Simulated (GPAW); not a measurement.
Computed results, one entry a study.

### Cl/Ni(110): work function by functional and basis

The cell holds 6 atoms: 5 Ni and 1 Cl. Its edges and angles: a = 3.520 Å, b = 2.489 Å, c = 22.570 Å, α = 90.0°, β = 90.0°, γ = 90.0°. Vacuum lies along c.

* method: GPAW, PAW setups; slab in vacuum (and 2 further levels or steps)
* program: GPAW 26.7.0
* settings of one run: mode pw, cutoff 400 eV, PBE, k mesh (9, 13), fermi-dirac smearing, smearing width 0.1 eV, nbands 160, dipole on, probe 5.8 Å, collinear spin, starting moments 0.7 0.7 0.7 0.7 0.7 0 μB
* cost: 10 runs, 11 h in all on 1 thread of Arm Neoverse N1, shared host (the runs of this entry)
* notes: One magnetic start was tried; another order may lie lower. The in-plane lattice was kept as typed, which isn’t the functional’s own and leaves some strain; spin-orbit coupling and temperature are left out.
* work function, upper and lower face: 5.009 and 4.482 eV
* dipole along the normal: -0.0254 e Å

With plane waves and PBE the work function is 5.01 eV on the upper face and 4.48 eV on the lower. The two faces differ by 0.53 eV, the step that the slab's dipole makes (e p/(ε0 A) gives 0.53 eV), so the dipole layer is needed.

[Hosts, paths, dates, database ids (printed as entryN), source tags and the programs' standing remarks are cut or masked in the printed files.]
